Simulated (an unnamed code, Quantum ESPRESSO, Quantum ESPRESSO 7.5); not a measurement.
# 1T-SnF2, 1 layer: capacitance across a vacuum gap

Wanted: the capacitance of 1T-SnF2, 1 layer by the effective screening medium.

Calculated with Quantum ESPRESSO 7.5; plane-wave DFT, PBE, GBRV ultrasoft pseudopotentials (geometry by the unnamed code with PAW datasets; geometry under PBE).

### 1. Starting point

The cell holds 3 atoms: 2 F and 1 Sn. Cell: a = 2.659 Å, b = 2.659 Å, c = 18.275 Å, α = 90.0°, β = 90.0°, γ = 120.0°. It derives from SnF2. Vacuum lies along c.

This sheet is a model structure: its symmetry is held, and its stability is not tested here.

### 2. Geometry from the unnamed code

A relaxation in the unnamed code fixes the structure of this slab for the runs on it.

Input file input.yaml:

```yaml
crystal:
  lattice:
    - [2.658653, 0.0, 0.0]
    - [-1.3293265, 2.3024610378, 0.0]
    - [0.0, 0.0, 18.2749637288]
  atoms:
    - { symbol: F, position: [0.6666666667, 0.3333333333, 0.4377573668] }
    - { symbol: Sn, position: [0.0, 0.0, 0.5] }
    - { symbol: F, position: [0.3333333333, 0.6666666667, 0.5622426332] }
kpoints:
  mp_grid: { grid: [12, 12, 1] }
hamiltonian:
  xc: pbe
scf:
  occupations: { method: fermi_dirac, width: 0.05 }
  convergence: { dr2_threshold: 1.0e-08 }
efield:
  axis: 3
  dipole_correction: true
  ramp_position: 0.97
  ramp_width: 0.04
relax:
  f_tol: 0.01
  cell: { fix: [c, alpha, beta] }
output:
  write_potential: true
  write_density: true
  volumetric_format: npy
```

Started as:

```console
dft run input.yaml --threads 4 --pin off --max-ram 8192MiB --backend cpu --events-out ev --progress --plain --runs-dir out
```

Numbers of over 12 decimals in the logs are rounded to 6 here.

Output:

```text
Warning: relax.cell: scf.convergence.dr2_threshold = 1e-8 eV is looser than the 3e-10 eV advised for a relaxation that steers and ends on the stress (1e-10 eV for each atom of the cell: 3). What an SCF threshold leaves in a stress goes as its square root, and in the free energy as the threshold itself, and one threshold admits the most on a small cell: [figures from the program's tests cut] Set scf.convergence.dr2_threshold to 3e-10 eV or tighter. The threshold is an SCF's pass mark: one that does not reach it within its budget of iterations ends unconverged, or closes short of it on a stop that the run arms, and scf.convergence.dr2_threshold's page says what that costs each kind of run
Engine: dft, aarch64-unknown-linux-gnu
Pseudopotentials: kind: paw
Pseudopotential: F, paw, valence charge 7, recommended cutoff 420 eV (normal), F.paw
Pseudopotential: Sn, paw, valence charge 14, recommended cutoff 420 eV (normal), Sn.paw
Functional definition: PBE
  parameter kappa = 0.804
  parameter beta = 0.066725
  exchange = pbe_x(kappa = kappa, mu = beta*pi^2/3)
  correlation = pbe_c(beta = beta)
Crystal: 3 atoms, lattice volume = 111.869 Å³
Basis set: ecut = 420 eV, 2251 PW (Γ), exchange–correlation on 36×36×250 points (8 copies of the dense FFT grid, shifted against one another)
Bands: 18, of which v1, the nominal top of the filled ones, is band 14 counted from 1 (13 counted from 0)
Symmetry: 6 space group operations
k-points: 19 of 144 (time reversal used)
Non-local potential: F, projectors of the file, l = 0: 2, l = 1: 2, l = 2: 1
Non-local potential: Sn, projectors of the file, l = 0: 2, l = 1: 2, l = 2: 2, l = 3: 2
PAW form: soft (Blöchl's): semilocal exchange-correlation on the pseudo side does not see the compensation charge
PAW one-centre angular grid: F, 110 points (default); XC on 64 Gauss nodes
PAW one-centre angular grid: Sn, 590 points (default); XC on 64 Gauss nodes
Initial density: superposition of atomic densities (neutral atoms: chi_scale 0, normalization atom), corrected by the library's trained network
Initial wavefunctions: pseudopotential atomic-orbital guess
Functional: x = pbe(κ = 0.804, μ = 0.219515), c = pbe(β = 0.066725)
SCF iter   1: F=—  HF=-7629.862212 eV  |F-HF|=—  |Δ(HF+E_count)|=         —  Δρ=1.08e-2  dr2=7.37e-1  ethr=1.77e-3  p=-0.000 e·Å  D=-6.03e-4 V/Å  ΔV_dip=0.01 eV  dr2_dipole=4.89e-4  V_vac-E_F(+/−)=0.06/0.05 eV  ⟨swp⟩=9.8  Hψ=2630  notcnv=0
efield: sawtooth ramp at fractional position 0.9700 (set: `efield.ramp_position`, or a place that a band, a saddle search or an elastic batch's reference lends), width 0.0400; the density the first Hamiltonian is built on has a dipole p = -0.000 e·Å; the dipole correction subtracts the counter field D = -6.03e-4 V/Å, which shifts the + side's vacuum level by +0.01 eV against the − side's; the planar-averaged density in the ramp window peaks in size at 6.1e-5 e/Å³
preconditioner: auto → LDOS  [insulator: Δε(μ)=0.197 eV  Ē_g=21.945 eV  σ=0.050 eV  W_gap=0.75  n_scr=12 (ndim 8)  ℏωp=18.6 eV  f_vac=0.730  D(μ)=0.49/eV (n_scr^D=4)  ε∞_Penn≈1.7  β→1.0]
SCF iter   2: F=—  HF=-7629.826938 eV  |F-HF|=—  |Δ(HF+E_count)|=   3.53e-2  Δρ=1.04e-2  dr2=8.42e-2  ethr=1.77e-3  p=-0.000 e·Å  D=-4.64e-4 V/Å  ΔV_dip=0.01 eV  dr2_dipole=1.68e-7  V_vac-E_F(+/−)=1.05/1.04 eV  ⟨swp⟩=4.9  Hψ=971  notcnv=0
SCF iter   3: F=—  HF=-7629.804506 eV  |F-HF|=—  |Δ(HF+E_count)|=   2.24e-2  Δρ=2.83e-3  dr2=2.19e-2  ethr=3.01e-4  p=0.004 e·Å  D=6.09e-3 V/Å  ΔV_dip=-0.11 eV  dr2_dipole=2.55e-5  V_vac-E_F(+/−)=2.48/2.59 eV  ⟨swp⟩=5.2  Hψ=1117  notcnv=0
SCF iter   4: F=—  HF=-7629.797727 eV  |F-HF|=—  |Δ(HF+E_count)|=   6.78e-3  Δρ=5.99e-4  dr2=3.14e-3  ethr=7.83e-5  p=0.002 e·Å  D=3.00e-3 V/Å  ΔV_dip=-0.05 eV  dr2_dipole=4.83e-6  V_vac-E_F(+/−)=1.89/1.95 eV  ⟨swp⟩=3.7  Hψ=602  notcnv=0
SCF iter   5: F=—  HF=-7629.797833 eV  |F-HF|=—  |Δ(HF+E_count)|=   1.06e-4  Δρ=2.15e-4  dr2=4.72e-4  ethr=1.12e-5  p=0.001 e·Å  D=1.09e-3 V/Å  ΔV_dip=-0.02 eV  dr2_dipole=7.32e-7  V_vac-E_F(+/−)=1.59/1.61 eV  ⟨swp⟩=3.8  Hψ=617  notcnv=0
SCF iter   6: F=—  HF=-7629.798160 eV  |F-HF|=—  |Δ(HF+E_count)|=   3.28e-4  Δρ=1.54e-4  dr2=2.50e-5  ethr=1.69e-6  p=0.000 e·Å  D=5.04e-5 V/Å  ΔV_dip=-0.00 eV  dr2_dipole=9.12e-9  V_vac-E_F(+/−)=1.41/1.41 eV  ⟨swp⟩=3.6  Hψ=712  notcnv=0
SCF iter   7: F=—  HF=-7629.798144 eV  |F-HF|=—  |Δ(HF+E_count)|=   1.62e-5  Δρ=3.08e-5  dr2=8.04e-7  ethr=8.91e-8  p=-0.000 e·Å  D=-6.92e-6 V/Å  ΔV_dip=0.00 eV  dr2_dipole=1.73e-9  V_vac-E_F(+/−)=1.38/1.38 eV  ⟨swp⟩=2.7  Hψ=789  notcnv=0
SCF iter   8: F=—  HF=-7629.798143 eV  |F-HF|=—  |Δ(HF+E_count)|=   1.30e-6  Δρ=6.88e-6  dr2=2.24e-7  ethr=2.87e-9  p=-0.000 e·Å  D=-2.83e-5 V/Å  ΔV_dip=0.00 eV  dr2_dipole=3.40e-9  V_vac-E_F(+/−)=1.38/1.38 eV  ⟨swp⟩=3.1  Hψ=744  notcnv=0
SCF iter   9: F=—  HF=-7629.798143 eV  |F-HF|=—  |Δ(HF+E_count)|=   2.97e-7  Δρ=2.05e-6  dr2=1.56e-8  ethr=8.01e-10  p=-0.000 e·Å  D=-1.60e-6 V/Å  ΔV_dip=0.00 eV  dr2_dipole=1.86e-10  V_vac-E_F(+/−)=1.39/1.38 eV  ⟨swp⟩=3.0  Hψ=585  notcnv=0
SCF iter  10: F=-7629.798143 eV  HF=-7629.798143 eV  |F-HF|=3.60e-10  |Δ(HF+E_count)|=   5.92e-8  Δρ=5.95e-7  dr2=2.34e-10  ethr=3.57e-11  p=-0.000 e·Å  D=-9.17e-7 V/Å  ΔV_dip=0.00 eV  dr2_dipole=2.32e-12  V_vac-E_F(+/−)=1.39/1.39 eV  ⟨swp⟩=11.5  Hψ=2792  notcnv=0
SCF 1 converged in 10 iterations: F = -7629.798143 eV  dr2 = 2.34e-10
  greatest PAW one-centre occupation: 0.999 electrons in one spin orbital (limit 2), on the Sn atom at site 1 (counted from 0), in its partial waves of l = 2
relax step   1: F+E_penalty+E_count = -7629.79814309 eV  Δ(F+E_penalty+E_count) = +0.000e0 eV  max|allowed force component| = 1.580e1 eV/Å  Δτ_max = 0.0000 Å  P = +52.196 GPa  Ω = 111.869 Å³  fix = [c, alpha, beta]  reactions: c +51.466 GPa  (10 SCF iters, accepted)
Crystal: 3 atoms, lattice volume = 117.853 Å³
Basis set: ecut = 420 eV, 2311 PW (Γ), exchange–correlation on 36×36×250 points (8 copies of the dense FFT grid, shifted against one another)
Initial density: handed on by an earlier stage of this run
Initial wavefunctions: those handed on with the density
iter 1 solved again at ethr=1.75e-3 eV; its pass at ethr=3.10e-3 eV (dr2=4.91e-1 eV) is discarded
SCF iter   1: F=—  HF=-7636.021676 eV  |F-HF|=—  |Δ(HF+E_count)|=         —  Δρ=2.33e-2  dr2=4.93e-1  ethr=1.75e-3  p=-0.000 e·Å  D=-3.22e-6 V/Å  ΔV_dip=0.00 eV  dr2_dipole=6.63e-10  V_vac-E_F(+/−)=3.34/3.34 eV  ⟨swp⟩=1.0  Hψ=2547  notcnv=0
[...]
relax step  20: F+E_penalty+E_count = -7641.64592676 eV  Δ(F+E_penalty+E_count) = -7.202e-2 eV  max|allowed force component| = 8.740e-3 eV/Å  Δτ_max = 0.0000 Å  P = +0.269 GPa  Ω = 233.680 Å³  fix = [c, alpha, beta]  reactions: c -0.012 GPa  stress off target by 4.10e-1 GPa on what of the cell is left free  SCF on the basis re-selected at this cell (its energy is not comparable with the rows above)  (7 SCF iters)
relax step  21: F+E_penalty+E_count = -7641.65129486 eV  Δ(F+E_penalty+E_count) = -5.368e-3 eV  max|allowed force component| = 3.292e-3 eV/Å  Δτ_max = 0.0317 Å  P = +0.107 GPa  Ω = 238.313 Å³  energy of the carried Pulay correction = -3.260e-3 eV  fix = [c, alpha, beta]  reactions: c +0.001 GPa  (7 SCF iters, accepted)
relax step  22: F+E_penalty+E_count = -7641.65014249 eV  Δ(F+E_penalty+E_count) = +1.152e-3 eV  max|allowed force component| = 7.231e-3 eV/Å  Δτ_max = 0.0196 Å  P = -0.021 GPa  Ω = 241.589 Å³  energy of the carried Pulay correction = -5.942e-3 eV  fix = [c, alpha, beta]  reactions: c -0.000 GPa  (8 SCF iters, accepted)
iter 1 solved again at ethr=8.27e-8 eV; its pass at ethr=3.10e-3 eV (dr2=2.32e-5 eV) is discarded
SCF iter   1: F=—  HF=-7641.656259 eV  |F-HF|=—  |Δ(HF+E_count)|=         —  Δρ=1.76e-4  dr2=1.10e-5  ethr=8.27e-8  p=0.000 e·Å  D=4.78e-6 V/Å  ΔV_dip=-0.00 eV  dr2_dipole=8.36e-11  V_vac-E_F(+/−)=4.90/4.90 eV  ⟨swp⟩=3.5  Hψ=2976  notcnv=0
efield: sawtooth ramp at fractional position 0.9700 (set: `efield.ramp_position`, or a place that a band, a saddle search or an elastic batch's reference lends), width 0.0400; the density the first Hamiltonian is built on has a dipole p = 0.000 e·Å; the dipole correction subtracts the counter field D = 4.78e-6 V/Å, which shifts the + side's vacuum level by -0.00 eV against the − side's; the planar-averaged density in the ramp window peaks in size at 1.5e-7 e/Å³
preconditioner: auto → Resta (q_TF=auto, 1.905 Å⁻¹)  ε∞=1.5  [insulator: Δε(μ)=2.441 eV  Ē_g=17.708 eV  σ=0.050 eV  W_gap=1.00  n_scr=28 (ndim 8)  ℏωp=12.6 eV  f_vac=0.755  D(μ)=0.00/eV (n_scr^D=0)  ε∞_Penn≈1.5  vacuum switching on, ρ_ref=2.3e-2 e/Å³]
SCF iter   2: F=—  HF=-7641.656541 eV  |F-HF|=—  |Δ(HF+E_count)|=   2.82e-4  Δρ=7.72e-5  dr2=4.68e-6  ethr=3.92e-8  p=0.000 e·Å  D=8.32e-7 V/Å  ΔV_dip=-0.00 eV  dr2_dipole=9.41e-11  V_vac-E_F(+/−)=4.90/4.90 eV  ⟨swp⟩=2.0  Hψ=608  notcnv=0
SCF iter   3: F=—  HF=-7641.656607 eV  |F-HF|=—  |Δ(HF+E_count)|=   6.58e-5  Δρ=4.39e-5  dr2=8.88e-7  ethr=1.67e-8  p=0.000 e·Å  D=5.14e-6 V/Å  ΔV_dip=-0.00 eV  dr2_dipole=1.31e-10  V_vac-E_F(+/−)=4.90/4.90 eV  ⟨swp⟩=2.0  Hψ=461  notcnv=0
iter 4 met the thresholds in force, and the SCF goes on: an eigenvalue changes by 3.51 meV, over its tolerance of 3.16 meV (output.eigenvalues, Limitations)
SCF iter   4: F=-7641.656644 eV  HF=-7641.656644 eV  |F-HF|=5.28e-7  |Δ(HF+E_count)|=   3.70e-5  Δρ=3.26e-6  dr2=9.32e-9  ethr=3.57e-11  p=0.000 e·Å  D=3.84e-7 V/Å  ΔV_dip=-0.00 eV  dr2_dipole=1.46e-10  V_vac-E_F(+/−)=4.90/4.90 eV  ⟨swp⟩=11.3  Hψ=2857  notcnv=0
SCF iter   5: F=-7641.656644 eV  HF=-7641.656644 eV  |F-HF|=3.60e-9  |Δ(HF+E_count)|=   5.06e-7  Δρ=2.86e-6  dr2=2.43e-8  ethr=3.33e-11  p=0.000 e·Å  D=1.16e-5 V/Å  ΔV_dip=-0.00 eV  dr2_dipole=1.91e-9  V_vac-E_F(+/−)=4.90/4.90 eV  ⟨swp⟩=2.0  Hψ=608  notcnv=0  recentre
SCF iter   6: F=-7641.656644 eV  HF=-7641.656644 eV  |F-HF|=9.91e-11  |Δ(HF+E_count)|=   2.35e-8  Δρ=1.95e-7  dr2=5.27e-11  ethr=3.33e-11  p=0.000 e·Å  D=2.62e-6 V/Å  ΔV_dip=-0.00 eV  dr2_dipole=8.50e-13  V_vac-E_F(+/−)=4.90/4.90 eV  ⟨swp⟩=7.2  Hψ=2283  notcnv=0
SCF 23 converged in 6 iterations: F = -7641.656644 eV  dr2 = 5.27e-11
relax step  23: F+E_penalty+E_count = -7641.65664439 eV  Δ(F+E_penalty+E_count) = -6.502e-3 eV  max|allowed force component| = 7.473e-3 eV/Å  Δτ_max = 0.0000 Å  P = -0.009 GPa  Ω = 241.589 Å³  fix = [c, alpha, beta]  reactions: c -0.010 GPa  stress off target by 9.08e-3 GPa on what of the cell is left free  SCF on the basis re-selected at this cell (its energy is not comparable with the rows above)  (6 SCF iters)
basis re-selected at this cell: Δ(F+E_penalty+E_count) = -6.502e-3 eV, ΔP = +0.011 GPa vs the last step (what re-selecting the basis moved, of the pressure what is left beyond the Pulay correction that the steps carried, after the strain that the cell walked since its last selection, with what the two solves' SCF thresholds leave and, on support functions, any second-order correction that the steps lacked; it is no m [...]
WARN: The output density's exchange-correlation potential varies sharply where the density is thin. Do not read a vacuum level from v_tot or v_xc, or from such a field of the output density. On a cell that repeats whose density bears no net charge and no dipole along the vacuum's axis use v_es (v_loc + v_h of the components); under efield.dipole_correction with no amplitude use v_es + v_field, which holds any externa [...]
SCF converged after 6 iterations
an eigenvalue changed by more than its tolerance at an iteration that met the thresholds in force, so the SCF went on 1 time: the last check found none over its tolerance
Free energy (F): -7641.656644 eV
Harris-Foulkes:  -7641.656644 eV  (|F-HF|=9.91e-11)
Internal energy: -7641.656644 eV  (E = F + TS)
E sigma→0 (E₀):  -7641.656644 eV
Fermi energy:    -2.436370 eV
Dipole field:    D = 0.000004 V/Å  (p = 0.000005 e·Å, saw-weighted, corrected)
Work function:   Φ+ = 4.8965 eV   Φ− = 4.8966 eV
Levels:          The Fermi level and band energies are counted from a zero that moves with the ramp; work functions are not
--- Per-component energies (eV) ---
  E_band       = -442.942564
  E_kinetic    = 595.206151
  E_local      = -13759.803643  (includes V_loc(G=0)·N_el)
  E_nonlocal   = 113.154822
  E_hartree    = 6692.855227
  E_xc         = -543.081185
  E_vxc        = -300.837485  (∫ρ·V_xc dr)
  E_paw        = -4530.475985  (= ΣΔE_a)
  E_vpaw       = -476.376560  (= ΣTr[D̂ρ^β])
  E_aug_tail   = 0.004075  (compensation charges beyond the density's cutoff)
  E_efield     = 0.000000  (sawtooth field / dipole correction)
  E_vefield    = -0.000019  (∫n·V_field dr)
  E_ewald      = 3790.483894
  E_smearing   = -0.000000  (= −TS)
  E_closure    = 0.000000  (closes the sum)
  Σ components = -7641.656644   (vs F -7641.656644, Δ=0.00e0)
--- Forces (eV/Å), atoms counted from 1 ---
  atom   1  F     -0.00000000     0.00000000     0.00747279
  atom   2  Sn    -0.00000000     0.00000000    -0.00002688
  atom   3  F      0.00000000    -0.00000000    -0.00744600
  max |Σ_I F_I| component: 9.44e-8 eV/Å
--- Stress (GPa, compression-positive) ---
       -0.009082      -0.000000      -0.000000
        0.000000      -0.009082      -0.000000
       -0.000000      -0.000000      -0.009785
  P = ⅓ Tr σ = -0.0093 GPa (-0.093 kbar)
--- Band table (eV; the first three rows and the last of 19) ---
  k-point 0: bands = [... 10 lower, -7.1250, -7.1250, -6.5936, -5.7267, -1.2472, 2.0562, 2.5339, 2.7270]
  k-point 1: bands = [... 10 lower, -7.0198, -7.0004, -6.5580, -5.5845, -1.1515, 2.0447, 2.5401, 2.6220]
  k-point 2: bands = [... 10 lower, -6.9508, -6.8959, -6.5014, -5.2216, -0.8896, 1.7299, 2.5814, 2.8832]
  k-point 18: bands = [... 10 lower, -7.2907, -6.4832, -6.4832, -3.6878, 0.7386, 1.5678, 1.5678, 5.3952]
--- Relaxed structure (19 steps of the walk, 19 accepted, 4 SCFs on fresh bases) ---
  F+E_penalty+E_count = -7641.65664439 eV   max|allowed force component| = 7.473e-3 eV/Å   (the final SCF, on the basis selected at the relaxed cell)
  cell:  # Å, volume = 241.5886 Å³
    - [3.907011, 0, 0]
    - [-1.953506, 3.383571, 0]
    - [0, 0, 18.2749637288]
  atoms:
    - { symbol: F, position: [0.666667, 0.333333, 0.447507] }
    - { symbol: Sn, position: [0, 0, 0.500000] }
    - { symbol: F, position: [0.333333, 0.666667, 0.552493] }
```

Wall time 28 s (4 threads of Arm Neoverse V2, shared host); peak memory 0.5 GiB.

Relaxation path (22 of 23):

| step | energy less that of the first step (eV) | largest force component (eV/Å) | pressure (GPa) | volume (Å³) |
| --- | --- | --- | --- | --- |
| 1 | 0.0000 | 15.7980 | 52.20 | 111.87 |
| 2 | -6.0656 | 8.0878 | 27.44 | 117.85 |
| 3 | -8.8770 | 2.2871 | 11.43 | 125.61 |
| 4 | -9.6559 | 0.9244 | 5.49 | 137.43 |
| 5 | -9.9851 | 0.1340 | 0.96 | 150.02 |
| 6 | -10.0043 | 0.0308 | -0.83 | 156.02 |
| 7 | -10.0065 | 0.0015 | -0.52 | 155.03 |
| 8* | -10.5618 | 0.0113 | 3.46 | 155.03 |
| 9 | -10.9168 | 0.2994 | 2.51 | 168.48 |
| 10 | -11.1589 | 0.3183 | 1.23 | 182.18 |
| 11 | -11.2754 | 0.2840 | -0.11 | 196.37 |
| 13 | -11.2874 | 0.0272 | -0.09 | 201.25 |
| 14 | -11.2866 | 0.0022 | -0.21 | 201.76 |
| 15* | -11.5881 | 0.0024 | 1.45 | 201.76 |
| 16 | -11.7353 | 0.0472 | 0.75 | 217.07 |
| 17 | -11.7770 | 0.0384 | -0.03 | 232.51 |
| 18 | -11.7756 | 0.0125 | -0.06 | 233.78 |
| 19 | -11.7758 | 0.0042 | -0.04 | 233.68 |
| 20* | -11.8478 | 0.0087 | 0.27 | 233.68 |
| 21 | -11.8532 | 0.0033 | 0.11 | 238.31 |
| 22 | -11.8520 | 0.0072 | -0.02 | 241.59 |
| 23* | -11.8585 | 0.0075 | -0.01 | 241.59 |

Relaxation steps marked * repeat the geometry before them on a plane-wave basis chosen anew for their cell, so energy and pressure can jump there. Other such steps can lie between the rows shown.

Forces are held to the 6 operations that the run works with; a distortion that breaks them can't arise in this run.

| cell as run | before | after | change |
| --- | --- | --- | --- |
| a (Å) | 2.659 | 3.907 | +47.0 % |
| b (Å) | 2.659 | 3.907 | +47.0 % |

The atoms that moved most (Å, along periodic axes as changes of fractional coordinates times the final cell, across vacuum about the mean position):

| atom | dx | dy | dz | length |
| --- | --- | --- | --- | --- |
| F3 | 0.000 | 0.000 | -0.178 | 0.178 |
| F1 | 0.000 | 0.000 | 0.178 | 0.178 |

Final coordinates:

```xyz
3
Lattice="3.9070 0.0000 0.0000 -1.9535 3.3836 0.0000 0.0000 0.0000 18.2750" Properties=species:S:1:pos:R:3
F     1.9535    1.1279    8.1782
Sn    0.0000    0.0000    9.1375
F     0.0000    2.2557   10.0968
```

Numbers from this step:

```
free energy                                                      : -7641.6566 eV
Fermi energy                                                     : -2.436 eV
gap by band count                                                : 2.441 eV
symmetry operations                                              : 6
dipole along the normal                                          : 5.01e-6 e·Å
vacuum level at the upper face over a Fermi level inside the gap : 4.896 eV
vacuum level at the lower face over a Fermi level inside the gap : 4.897 eV
```

(Continued in part 2 of 5.)

[Logs are printed without paths, hosts, clocks, repeated set-up lines and the standing remarks that a program may print on its own settings, such as how far it seeks lower states.]

[Hosts, paths, dates, database ids (printed as entryN), source tags and the programs' standing remarks are cut or masked in the printed files.]

[Maps of the electrostatic potential energy from the unnamed code leave out the sawtooth potential of an applied field or a dipole correction, so their vacuum need not be flat; planar profiles and work functions include it.]
